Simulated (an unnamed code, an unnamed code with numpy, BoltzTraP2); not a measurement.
# Strain and the band edges of KCuI2 (invented, CuAu-ordered zincblende type), part 2 of 2

Aim: how do the band edges of KCuI2 (invented, CuAu-ordered zincblende type) move and split under small strains? The cell was relaxed beforehand at this level; its volume lies 6.0 % under that of the starting entry.

unnamed code; DFT PBE, scalar-relativistic, plane waves, PAW.

So far. Step 5 (Strained cell: uniform, -0.5 %): The pressure is 0.27 GPa.

### 8. Strained cell: along z, +0.5 % (continued)

From the run's Fermi level; bands 1 to 31 are filled. Levels at the listed points:

| k1 | k2 | k3 | band 29 (eV) | band 30 (eV) | band 31 (eV) | band 32 (eV) | band 33 (eV) | band 34 (eV) |
| --- | --- | --- | --- | --- | --- | --- | --- | --- |
| 0 | 0 | 0 | -0.7952 | -0.7676 | -0.7676 | 0.747 | 2.407 | 3.207 |
| -0.0625 | -0.0625 | 0 | -0.8768 | -0.837 | -0.7474 | 0.9338 | 2.523 | 3.281 |
| -0.0625 | 0.0625 | 0 | -0.8768 | -0.837 | -0.7474 | 0.9338 | 2.523 | 3.281 |

### 9. Strained cell: along z, -0.5 %

The same strain reversed: the difference of the two runs gives the linear term.

The cell differs from the one that the last finished run ended in (c 7.678 → 7.602 Å).

The input, input.yaml:

```yaml
crystal:
  lattice:
    - [4.6478592486, 0.0, 0.0]
    - [0.0, 4.6478592486, 0.0]
    - [0.0, 0.0, 7.6020731849]
  atoms:
    - { symbol: K, position: [0.0, 0.0, 0.0] }
    - { symbol: Cu, position: [0.5, 0.5, 0.5] }
    - { symbol: I, position: [0.0, 0.5, 0.3227754594] }
    - { symbol: I, position: [0.5, 0.0, 0.6772245406] }
kpoints:
  mp_grid: { grid: [6, 6, 4] }
hamiltonian:
  xc: pbe
scf:
  occupations: { method: gaussian, width: 0.01 }
  n_extra_bands: 7
output:
  forces: true
  stress: true
  eigenvalues: true
  eigenstates:
    kpoints:
      - [0.0, 0.0, 0.0]
      - [-0.062533171, -0.062533171, 0.0]
      - [-0.062533171, 0.062533171, 0.0]
  write_potential: true
  volumetric_format: npy
relax:
  adjacent_minimum: "off"
  f_tol: 0.002
  max_steps: 30
```

Run with:

```
$ dft run input.yaml --threads 2 --pin off --max-ram 5120MiB --backend cpu --events-out ev --progress --plain --runs-dir out
```

Numbers of over 12 decimals in the logs are rounded to 6 here.

The log of the run:

```text
[...]
Crystal: 4 atoms, lattice volume = 164.225 Å³
Basis set: ecut = 420 eV, 3209 PW (Γ), exchange–correlation on 64×64×108 points (8 copies of the dense FFT grid, shifted against one another)
Bands: 38, of which v1, the nominal top of the filled ones, is band 31 counted from 1 (30 counted from 0)
Symmetry: 8 space group operations
[...]
k-point 29: bands = [... 27 lower, 3.1657, 3.1657, 3.4673, 3.5824, 8.2659, 8.2659, 8.4703, 8.7605, ... 3 higher]
--- Relaxed structure (2 steps of the walk, 2 accepted, 0 SCFs on fresh bases) ---
  F+E_penalty+E_count = -23191.60475093 eV   max|allowed force component| = 3.057e-5 eV/Å
  atoms:
    - { symbol: K, position: [0, 0.0, 0.0] }
    - { symbol: Cu, position: [0.5, 0.5, 0.5] }
    - { symbol: I, position: [0, 0.5, 0.322713] }
    - { symbol: I, position: [0.5, 0.0, 0.677287] }
[key lines of the parts left out:]
SCF converged after 5 iterations
Free energy (F): -23191.604751 eV
Fermi energy:    4.911496 eV
P = ⅓ Tr σ = 0.1052 GPa (1.052 kbar)
```

Elapsed: 5.9 s, on 2 threads of AMD EPYC 9R45, shared host; peak memory 0.55 GiB.

From the run's Fermi level; bands 1 to 31 are filled. Levels at the listed points:

| k1 | k2 | k3 | band 29 (eV) | band 30 (eV) | band 31 (eV) | band 32 (eV) | band 33 (eV) | band 34 (eV) |
| --- | --- | --- | --- | --- | --- | --- | --- | --- |
| 0 | 0 | 0 | -0.8013 | -0.7832 | -0.7832 | 0.7615 | 2.384 | 3.202 |
| -0.0625 | -0.0625 | 0 | -0.8921 | -0.8533 | -0.7539 | 0.9494 | 2.501 | 3.282 |
| -0.0625 | 0.0625 | 0 | -0.8921 | -0.8533 | -0.7539 | 0.9494 | 2.501 | 3.282 |

### 10. Deformation potentials

Levels of different cells share no zero. Differences between bands need none; single edges are taken against the potential at the nuclei and a deep semicore band.

This step: DFT PBE, scalar-relativistic, plane waves, PAW (unnamed code with numpy post-processing).

This step gave:

| Quantity | Value |
| --- | --- |
| modulus for uniform scaling (Voigt) | 17.2 GPa |
| conduction volume potential | -3.416 eV, from the deepest semicore band |
| valence volume potential | -1.695 eV, from the deepest semicore band |
| longitudinal constants | 25.3, 25.3, 29.6 GPa, along x, y and z of the run's Cartesian frame, ions relaxed |
| effective acoustic potentials | 3.68, 1.85 eV, electrons and holes, as the scattering model takes them: the volume part, with a shear part where a uniaxial potential or b and d were obtained; below cubic symmetry the r.m.s. over the strain directions that were run, each counted once |
| bulk modulus | 15.8 GPa |
| volume deformation potential of the gap | -1.722 eV, dE_gap/dlnV |
| pressure coefficient of the gap | 98.3 meV/GPa |

Central differences at +-0.005; hydro per unit volume strain; mean over a degenerate set; potential at the nuclei: smooth potential under a Gaussian of 0.2 Å, mean over atoms; neither reference gives absolute potentials. Deformation, by row:

| strain | band | point | kx (Å⁻¹) | ky (Å⁻¹) | kz (Å⁻¹) | dE/d(strain), from the electrostatic potential at the nuclei (eV) | the same from the deepest semicore band (eV) | lowest branch less the mean (eV) | highest branch less the mean (eV) |
| --- | --- | --- | --- | --- | --- | --- | --- | --- | --- |
| hydro | conduction | Γ | 0 | 0 | 0 | -2.054 | -3.416 | - | - |
| hydro | valence | Γ-M 0.13 | -0.085 | -0.085 | 0 | -0.332 | -1.695 | - | - |
| xx | conduction | Γ | 0 | 0 | 0 | -2.182 | -2.997 | - | - |
| xx | valence | Γ-M 0.13 | -0.085 | -0.085 | 0 | -0.647 | -1.462 | - | - |
| zz | conduction | Γ | 0 | 0 | 0 | -1.788 | -4.257 | - | - |
| zz | valence | Γ-M 0.13 | -0.085 | -0.085 | 0 | 0.301 | -2.168 | - | - |

One per cent more volume, by uniform scaling, moves the gap of 1.50 eV by -17 meV.

### 11. Outcome

```
modulus for uniform scaling (Voigt)     : 17.2 GPa
conduction volume potential             : -3.416 eV, from the deepest semicore band
valence volume potential                : -1.695 eV, from the deepest semicore band
longitudinal constants                  : 25.3, 25.3, 29.6 GPa, along x, y and z of the run's Cartesian frame, ions relaxed
effective acoustic potentials           : 3.68, 1.85 eV, electrons and holes, as the scattering model takes them: the volume part, with a shear part where a uniaxial potential or b and d were obtained; below cubic symmetry the r.m.s. over the strain directions that were run, each counted once
bulk modulus                            : 15.8 GPa
volume deformation potential of the gap : -1.722 eV, dE_gap/dlnV
pressure coefficient of the gap         : 98.3 meV/GPa
```

What this shows: The gap changes by -1.72 eV per unit of uniform volume strain, and by 98 meV per GPa of hydrostatic pressure. Uniform shrinking of the cell opens the gap. Pressure strains the axes unevenly, so the pressure coefficient follows from the strain along each axis and is not the volume potential over the bulk modulus. Differences between bands need no reference. Shifts of a single edge depend on the reference, and neither one used here is absolute. Spin–orbit coupling is left out, which can shift and split bands of the heavier elements. The structure was built on a prototype and is not known to exist; its stability against other structures was not tested. Below cubic symmetry pressure strains the axes unequally, so the pressure coefficient is built from the potentials along the axes and differs from −a/B.

[Launcher and loader lines and one remark on files are left out of these logs.]

[Logs are printed without paths, hosts, clocks, repeated set-up lines and the standing remarks that a program may print on its own settings, such as how far it seeks lower states.]

[Hosts, paths, dates, database ids (printed as entryN), source tags and the programs' standing remarks are cut or masked in the printed files.]
